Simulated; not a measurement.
# Phonon-limited resistivity of GdPd3 (Pm-3m), part 3 of 4

Wanted: the electron–phonon coupling λ, α²F(ω) and the phonon-limited resistivity of GdPd3 (Pm-3m), on meshes from cheap to dear.

DFT PBEsol, scalar-relativistic, plane waves, PAW, the trivalent lanthanide norm-conserving with 4f in the core.

So far, coupling constant λ: step 4 (resistivity: q 2×2×2, k 4×4×4, scattering 8×8×8) 0.188; step 5 (k-mesh 6×6×6, other occupations) 0.403. Also resistivity at 300 K (μΩ cm): step 4 11.9; step 5 9.76. The relaxed cell has a = 4.070 Å (conventional setting).

**6. Couplings at the supercell's wavevectors: mass of Gd set to 78.625 u**

Displaced supercells give the couplings at their own wavevectors under any functional, without linear response.

The input, input.yaml:

```yaml
crystal:
  lattice:
    - [4.069815148, 0.0, 0.0]
    - [0.0, 4.069815148, 0.0]
    - [0.0, 0.0, 4.069815148]
  atoms:
    - { symbol: Gd, position: [0.0, 0.0, 0.0] }
    - { symbol: Pd, position: [0.0, 0.5, 0.5] }
    - { symbol: Pd, position: [0.5, 0.0, 0.5] }
    - { symbol: Pd, position: [0.5, 0.5, 0.0] }
kpoints:
  mp_grid: { grid: [6, 6, 6] }
hamiltonian:
  xc: pbesol
  pseudopotentials:
    kind: paw
    paw: { Gd: "pseudopotentials/pbe/nc/lanthanide_3plus/Gd.nc.paw" }
scf:
  occupations: { method: methfessel_paxton, width: 0.2 }
output:
  eigenvalues: true
phonons:
  method: fd
  supercell: [2, 2, 2]
  temperatures: { t_max: 1000, t_step: 50 }
  qpath:
    path:
      - [[0.0, 0.0, 0.0], [0.0, 0.5, 0.0], [0.5, 0.5, 0.0], [0.0, 0.0, 0.0], [0.5, 0.5, 0.5], [0.0, 0.5, 0.0]]
      - [[0.5, 0.5, 0.5], [0.5, 0.5, 0.0]]
    npoints: 10
  commensurate_couplings: { mesh: [8, 8, 8] }
  masses: [{ species: Gd, mass: 78.625 }]
```

Launch:

```bash
$ dft run input.yaml --threads 4 --pin off --max-ram 10240MiB --backend cpu --events-out ev --progress --plain --runs-dir out
```

Numbers of over 12 decimals in the logs are rounded to 6 here.

The log of the run:

```text
[...]
Crystal: 32 atoms, lattice volume = 539.280 Å³
Basis set: ecut = 707.496042 eV, 22983 PW (Γ), exchange–correlation on 144×144×144 points (8 copies of the dense FFT grid, shifted against one another)
Bands: 312, of which v1, the nominal top of the filled ones, is band 260 counted from 1 (259 counted from 0)
Symmetry: 384 space group operations
k-points: 4 of 27
[...]
SCF iter   1: F=—  HF=-174823.934552 eV  |F-HF|=—  |Δ(HF+E_count)|=         —  Δρ=2.98e-8  dr2=3.48e-12  ethr=1.00e-12  ⟨swp⟩=3.0  Hψ=3112  notcnv=0
[...]
SCF iter   2: F=-174823.934552 eV  HF=-174823.934552 eV  |F-HF|=5.82e-11  |Δ(HF+E_count)|=    0.00e0  S|Δr|=    0.00e0  Δρ=1.64e-8  dr2=1.45e-12  ethr=1.00e-12  ⟨swp⟩=3.8  Hψ=3249  notcnv=0
SCF 1 converged in 2 iterations: F = -174823.934552 eV  dr2 = 1.45e-12
[...]
Crystal: 4 atoms, lattice volume = 67.410 Å³
Basis set: ecut = 707.496042 eV, 2897 PW (Γ), exchange–correlation on 72×72×72 points (8 copies of the dense FFT grid, shifted against one another)
Bands: 39, of which v1, the nominal top of the filled ones, is band 33 counted from 1 (32 counted from 0)
Symmetry: 48 space group operations
k-points: 20 of 216
[...]
SCF iter   1: F=—  HF=-21870.443502 eV  |F-HF|=—  |Δ(HF+E_count)|=         —  Δρ=3.33e-1  dr2=1.25e2  ethr=3.10e-3  ⟨swp⟩=6.7  Hψ=3355  notcnv=0
[...]
SCF iter  12: F=-21852.991819 eV  HF=-21852.991819 eV  |F-HF|=3.64e-12  |Δ(HF+E_count)|=  7.28e-12  S|Δr|=    0.00e0  Δρ=7.30e-8  dr2=3.04e-12  ethr=1.00e-12  ⟨swp⟩=3.0  Hψ=1744  notcnv=0
SCF 2 converged in 12 iterations: F = -21852.991819 eV  dr2 = 3.04e-12
[...]
Symmetry: 8 space group operations
k-points: 6 of 27 (time reversal used)
[...]
SCF iter   9: F=-174823.934526 eV  HF=-174823.934526 eV  |F-HF|=2.91e-11  |Δ(HF+E_count)|=  2.91e-11  S|Δr|=    0.00e0  Δρ=1.45e-8  dr2=3.03e-12  ethr=1.00e-12  ⟨swp⟩=6.2  Hψ=7690  notcnv=0
SCF 3 converged in 9 iterations: F = -174823.934526 eV  dr2 = 3.03e-12
[...]
Symmetry: 2 space group operations
k-points: 10 of 27 (time reversal used)
[...]
SCF iter   9: F=-174823.934532 eV  HF=-174823.934532 eV  |F-HF|=5.82e-11  |Δ(HF+E_count)|=  2.91e-11  S|Δr|=    0.00e0  Δρ=9.16e-9  dr2=7.87e-13  ethr=1.00e-12  ⟨swp⟩=5.7  Hψ=11884  notcnv=0
SCF 4 converged in 9 iterations: F = -174823.934532 eV  dr2 = 7.87e-13
[...]
SCF converged after 2 iterations
[...]
Free energy (F): -174823.934552 eV
[...]
Internal energy: -174823.875259 eV  (E = F + TS)
E sigma→0 (E₀):  -174823.919729 eV
Entropy (-TS):   -0.059293 eV (-1.853 meV/atom)
Fermi energy:    17.830872 eV
[...]
--- Band table (eV) ---
  k-point 0: bands = [... 256 lower, 17.8452, 17.8452, 17.8473, 17.8473, 17.8473, 18.5917, 20.1080, 20.1080, ... 48 higher]
  k-point 1: bands = [... 256 lower, 17.4762, 17.5006, 17.6395, 17.7098, 17.8457, 17.8468, 19.1447, 19.8070, ... 48 higher]
  k-point 2: bands = [... 256 lower, 17.5130, 17.5130, 17.6257, 17.6383, 17.8202, 17.8202, 18.4900, 19.5418, ... 48 higher]
  k-point 3: bands = [... 256 lower, 17.8512, 17.8512, 17.8512, 17.9266, 17.9266, 17.9266, 18.5739, 19.3706, ... 48 higher]
--- Phonons: 2 displaced members + reference (amplitude 0.0025 Å, Σ member SCF iterations 18) ---
  symmetry images taken by strict's conditions (phonons.symmetry_images: auto; settled by the electron–phonon couplings asked for (phonons.commensurate_couplings))
  ASR residual: 1.686e-3 → 0.000e0 eV/Å²; symmetrization residual: 1.884e-4 eV/Å²
  largest component of a force at the reference: 5.0e-28 eV/Å
  ASR residual per site (eV/Å²): 1.69e-3 6.96e-4 6.96e-4 6.96e-4
[...]
--- Electron–phonon couplings at the supercell's wavevectors ---
  state of the undisplaced supercell: not shown to be the lowest
  width 0.149 eV: 1.6283 states/eV per spin and cell of the deck; 1.5 effective pairs of levels carry the sum of the wavevector with the fewest (too few for a mean over the Fermi surface: type a denser kpoints.mp_grid, or phonons.commensurate_couplings.mesh where the run serves it)
[...]
the sum of the mean-square elements of a wavevector's modes changes by up to 2030 % from one width to the next
  largest symmetry spillage (the part of a state that a symmetry operation carries out of the states read, times the state's relative weight): 5.6e-15; largest part of a state at the Fermi level at other wavevectors: 4.9e-15; largest part that the displaced supercells' bands leave out of one (if empty, times its weight): 1.3e-6; largest element of a rigid motion over the largest of one site's: 2.0e-15
--- Electron–phonon couplings at the supercell's wavevectors, on the mesh [8, 8, 8] ---
  state of the deck's cell: not shown to be the lowest (behind its own solve no lower one is searched for)
  the Fermi level of this mesh's own levels, counted from the SCF's: -0.0516 eV
[...]
```

Run time: 3.4 min. Hardware: 4 threads of Arm Neoverse V2, shared host; peak memory 7.2 GiB; 13 min of CPU time.

Numbers from this step:

```yaml
zero_point_energy: 0.09911 eV/cell
highest_frequency_solved_or_plainly_interpolated: 203.8 cm⁻¹
debye_temperature_second_moment: 258 K
```

At the supercell's wavevectors; few wavevectors, no converged lambda. Couplings at the supercell's wavevectors, the first 40 of 45 rows:

| channel | q1 | q2 | q3 | star | mode | omega (meV) | lambda, width 0.149 eV | lambda, width 0.298 eV | <D²> (eV/Å)², width 0.149 eV | <D²> (eV/Å)², width 0.298 eV |
| --- | --- | --- | --- | --- | --- | --- | --- | --- | --- | --- |
| 1 | 0 | 0 | 0 | 1 | 4 | 15.66 | 4.78e-5 | 5.88e-4 | 7.28e-5 | 0.00161 |
| 1 | 0 | 0 | 0 | 1 | 5 | 15.66 | 4.78e-5 | 5.88e-4 | 7.28e-5 | 0.00161 |
| 1 | 0 | 0 | 0 | 1 | 6 | 15.66 | 4.78e-5 | 5.88e-4 | 7.28e-5 | 0.00161 |
| 1 | 0 | 0 | 0 | 1 | 7 | 16.86 | 8.60e-4 | 0.0102 | 0.001673 | 0.03564 |
| 1 | 0 | 0 | 0 | 1 | 8 | 16.86 | 8.60e-4 | 0.0102 | 0.001673 | 0.03564 |
| 1 | 0 | 0 | 0 | 1 | 9 | 16.86 | 8.60e-4 | 0.0102 | 0.001673 | 0.03564 |
| 1 | 0 | 0 | 0 | 1 | 10 | 24.38 | 2.01e-5 | 2.30e-4 | 6.91e-5 | 0.00142 |
| 1 | 0 | 0 | 0 | 1 | 11 | 24.38 | 2.01e-5 | 2.30e-4 | 6.91e-5 | 0.00142 |
| 1 | 0 | 0 | 0 | 1 | 12 | 24.38 | 2.01e-5 | 2.30e-4 | 6.91e-5 | 0.00142 |
| 1 | 0 | 0 | 0.5 | 3 | 1 | 11.6 | 0.03667 | 0.03581 | 0.06553 | 0.07588 |
| 1 | 0 | 0 | 0.5 | 3 | 2 | 11.6 | 0.03667 | 0.03581 | 0.06553 | 0.07588 |
| 1 | 0 | 0 | 0.5 | 3 | 3 | 11.81 | 0.004172 | 0.009543 | 0.008587 | 0.02329 |
| 1 | 0 | 0 | 0.5 | 3 | 4 | 11.81 | 0.004172 | 0.009543 | 0.008587 | 0.02329 |
| 1 | 0 | 0 | 0.5 | 3 | 5 | 15.08 | 0.03557 | 0.02139 | 0.1193 | 0.08507 |
| 1 | 0 | 0 | 0.5 | 3 | 6 | 15.79 | 0.04888 | 0.04856 | 0.1798 | 0.2118 |
| 1 | 0 | 0 | 0.5 | 3 | 7 | 17.75 | 0.01028 | 0.01285 | 0.04774 | 0.07077 |
| 1 | 0 | 0 | 0.5 | 3 | 8 | 18.62 | 0.009753 | 0.01013 | 0.04985 | 0.06139 |
| 1 | 0 | 0 | 0.5 | 3 | 9 | 18.62 | 0.009753 | 0.01013 | 0.04985 | 0.06139 |
| 1 | 0 | 0 | 0.5 | 3 | 10 | 22.33 | 0.009782 | 0.007368 | 0.05787 | 0.05167 |
| 1 | 0 | 0 | 0.5 | 3 | 11 | 22.33 | 0.009782 | 0.007368 | 0.05787 | 0.05167 |
| 1 | 0 | 0 | 0.5 | 3 | 12 | 23.96 | 0.1022 | 0.04315 | 0.6399 | 0.3202 |
| 1 | 0 | 0.5 | 0.5 | 3 | 1 | 9.546 | 0.1044 | 0.1125 | 0.1526 | 0.1954 |
| 1 | 0 | 0.5 | 0.5 | 3 | 2 | 13.27 | 0.01401 | 0.01565 | 0.03642 | 0.04836 |
| 1 | 0 | 0.5 | 0.5 | 3 | 3 | 13.27 | 0.01401 | 0.01565 | 0.03642 | 0.04836 |
| 1 | 0 | 0.5 | 0.5 | 3 | 4 | 13.29 | 0.003377 | 0.01105 | 0.009572 | 0.03721 |
| 1 | 0 | 0.5 | 0.5 | 3 | 5 | 14.77 | 0.001011 | 0.0152 | 0.003536 | 0.06317 |
| 1 | 0 | 0.5 | 0.5 | 3 | 6 | 15.77 | 0.04464 | 0.03548 | 0.178 | 0.1682 |
| 1 | 0 | 0.5 | 0.5 | 3 | 7 | 15.77 | 0.04464 | 0.03548 | 0.178 | 0.1682 |
| 1 | 0 | 0.5 | 0.5 | 3 | 8 | 18.34 | 0.07447 | 0.029 | 0.4015 | 0.1858 |
| 1 | 0 | 0.5 | 0.5 | 3 | 9 | 19.67 | 1.85e-5 | 6.26e-4 | 8.50e-5 | 0.003407 |
| 1 | 0 | 0.5 | 0.5 | 3 | 10 | 19.71 | 0.06776 | 0.02904 | 0.422 | 0.2149 |
| 1 | 0 | 0.5 | 0.5 | 3 | 11 | 24.54 | 0.003493 | 0.0032 | 0.02661 | 0.02897 |
| 1 | 0 | 0.5 | 0.5 | 3 | 12 | 24.54 | 0.003493 | 0.0032 | 0.02661 | 0.02897 |
| 1 | 0.5 | 0.5 | 0.5 | 1 | 1 | 9.155 | 0.1141 | 0.1274 | 0.1659 | 0.1921 |
| 1 | 0.5 | 0.5 | 0.5 | 1 | 2 | 9.155 | 0.1141 | 0.1274 | 0.1659 | 0.1921 |
| 1 | 0.5 | 0.5 | 0.5 | 1 | 3 | 11.24 | 0.05656 | 0.05611 | 0.1052 | 0.1082 |
| 1 | 0.5 | 0.5 | 0.5 | 1 | 4 | 11.24 | 0.05656 | 0.05611 | 0.1052 | 0.1082 |
| 1 | 0.5 | 0.5 | 0.5 | 1 | 5 | 11.24 | 0.05656 | 0.05611 | 0.1052 | 0.1082 |
| 1 | 0.5 | 0.5 | 0.5 | 1 | 6 | 13.13 | 0.002458 | 0.024 | 0.007352 | 0.07437 |
| 1 | 0.5 | 0.5 | 0.5 | 1 | 7 | 13.13 | 0.002458 | 0.024 | 0.007352 | 0.07437 |

At the supercell's wavevectors; few wavevectors, no converged lambda. The same on a denser k mesh, the first 40 of 45 rows:

| channel | q1 | q2 | q3 | star | mode | omega (meV) | lambda, width 0.149 eV | lambda, width 0.298 eV | <D²> (eV/Å)², width 0.149 eV | <D²> (eV/Å)², width 0.298 eV |
| --- | --- | --- | --- | --- | --- | --- | --- | --- | --- | --- |
| 1 | 0 | 0 | 0 | 1 | 4 | 15.66 | 2.72e-4 | 8.45e-4 | 7.32e-4 | 0.002846 |
| 1 | 0 | 0 | 0 | 1 | 5 | 15.66 | 2.72e-4 | 8.45e-4 | 7.32e-4 | 0.002846 |
| 1 | 0 | 0 | 0 | 1 | 6 | 15.66 | 2.72e-4 | 8.45e-4 | 7.32e-4 | 0.002846 |
| 1 | 0 | 0 | 0 | 1 | 7 | 16.86 | 0.001027 | 0.01022 | 0.003538 | 0.04397 |
| 1 | 0 | 0 | 0 | 1 | 8 | 16.86 | 0.001027 | 0.01022 | 0.003538 | 0.04397 |
| 1 | 0 | 0 | 0 | 1 | 9 | 16.86 | 0.001027 | 0.01022 | 0.003538 | 0.04397 |
| 1 | 0 | 0 | 0 | 1 | 10 | 24.38 | 4.59e-5 | 1.75e-4 | 2.80e-4 | 0.001332 |
| 1 | 0 | 0 | 0 | 1 | 11 | 24.38 | 4.59e-5 | 1.75e-4 | 2.80e-4 | 0.001332 |
| 1 | 0 | 0 | 0 | 1 | 12 | 24.38 | 4.59e-5 | 1.75e-4 | 2.80e-4 | 0.001332 |
| 1 | 0 | 0 | 0.5 | 3 | 1 | 11.6 | 0.004627 | 0.01903 | 0.01347 | 0.04614 |
| 1 | 0 | 0 | 0.5 | 3 | 2 | 11.6 | 0.004627 | 0.01903 | 0.01347 | 0.04614 |
| 1 | 0 | 0 | 0.5 | 3 | 3 | 11.81 | 0.002841 | 0.007793 | 0.009529 | 0.02177 |
| 1 | 0 | 0 | 0.5 | 3 | 4 | 11.81 | 0.002841 | 0.007793 | 0.009529 | 0.02177 |
| 1 | 0 | 0 | 0.5 | 3 | 5 | 15.08 | 0.002574 | 0.006458 | 0.01407 | 0.0294 |
| 1 | 0 | 0 | 0.5 | 3 | 6 | 15.79 | 0.01513 | 0.02589 | 0.09067 | 0.1292 |
| 1 | 0 | 0 | 0.5 | 3 | 7 | 17.75 | 0.009049 | 0.01215 | 0.06848 | 0.07662 |
| 1 | 0 | 0 | 0.5 | 3 | 8 | 18.62 | 0.001616 | 0.00813 | 0.01345 | 0.05639 |
| 1 | 0 | 0 | 0.5 | 3 | 9 | 18.62 | 0.001616 | 0.00813 | 0.01345 | 0.05639 |
| 1 | 0 | 0 | 0.5 | 3 | 10 | 22.33 | 0.001184 | 0.003679 | 0.01141 | 0.02953 |
| 1 | 0 | 0 | 0.5 | 3 | 11 | 22.33 | 0.001184 | 0.003679 | 0.01141 | 0.02953 |
| 1 | 0 | 0 | 0.5 | 3 | 12 | 23.96 | 0.07958 | 0.04775 | 0.8114 | 0.4056 |
| 1 | 0 | 0.5 | 0.5 | 3 | 1 | 9.546 | 0.0245 | 0.06398 | 0.08056 | 0.1241 |
| 1 | 0 | 0.5 | 0.5 | 3 | 2 | 13.27 | 0.01177 | 0.02099 | 0.06884 | 0.07241 |
| 1 | 0 | 0.5 | 0.5 | 3 | 3 | 13.27 | 0.01177 | 0.02099 | 0.06884 | 0.07241 |
| 1 | 0 | 0.5 | 0.5 | 3 | 4 | 13.29 | 0.05076 | 0.02735 | 0.3237 | 0.1029 |
| 1 | 0 | 0.5 | 0.5 | 3 | 5 | 14.77 | 0.004286 | 0.01003 | 0.03373 | 0.04657 |
| 1 | 0 | 0.5 | 0.5 | 3 | 6 | 15.77 | 0.01072 | 0.02244 | 0.09615 | 0.1188 |
| 1 | 0 | 0.5 | 0.5 | 3 | 7 | 15.77 | 0.01072 | 0.02244 | 0.09615 | 0.1188 |
| 1 | 0 | 0.5 | 0.5 | 3 | 8 | 18.34 | 0.002965 | 0.006656 | 0.03597 | 0.04763 |
| 1 | 0 | 0.5 | 0.5 | 3 | 9 | 19.67 | 1.57e-4 | 0.001317 | 0.001615 | 0.008006 |
| 1 | 0 | 0.5 | 0.5 | 3 | 10 | 19.71 | 0.008076 | 0.01749 | 0.1132 | 0.1446 |
| 1 | 0 | 0.5 | 0.5 | 3 | 11 | 24.54 | 0.002736 | 0.004613 | 0.04688 | 0.04663 |
| 1 | 0 | 0.5 | 0.5 | 3 | 12 | 24.54 | 0.002736 | 0.004613 | 0.04688 | 0.04663 |
| 1 | 0.5 | 0.5 | 0.5 | 1 | 1 | 9.155 | 0.005852 | 0.06403 | 0.01921 | 0.1112 |
| 1 | 0.5 | 0.5 | 0.5 | 1 | 2 | 9.155 | 0.005852 | 0.06403 | 0.01921 | 0.1112 |
| 1 | 0.5 | 0.5 | 0.5 | 1 | 3 | 11.24 | 0.005051 | 0.01116 | 0.02121 | 0.02479 |
| 1 | 0.5 | 0.5 | 0.5 | 1 | 4 | 11.24 | 0.005051 | 0.01116 | 0.02121 | 0.02479 |
| 1 | 0.5 | 0.5 | 0.5 | 1 | 5 | 11.24 | 0.005051 | 0.01116 | 0.02121 | 0.02479 |
| 1 | 0.5 | 0.5 | 0.5 | 1 | 6 | 13.13 | 0.04039 | 0.03865 | 0.2726 | 0.138 |
| 1 | 0.5 | 0.5 | 0.5 | 1 | 7 | 13.13 | 0.04039 | 0.03865 | 0.2726 | 0.138 |

Among the solved wavevectors the lowest mode, translations apart, is 73.8 cm⁻¹, so these are real on this k mesh.

[end of part 3 of 4]

[Logs are printed without paths, hosts, clocks, repeated set-up lines and the standing remarks that a program may print on its own settings, such as how far it seeks lower states.]

[Hosts, paths, dates, database ids (printed as entryN), source tags and the programs' standing remarks are cut or masked in the printed files.]
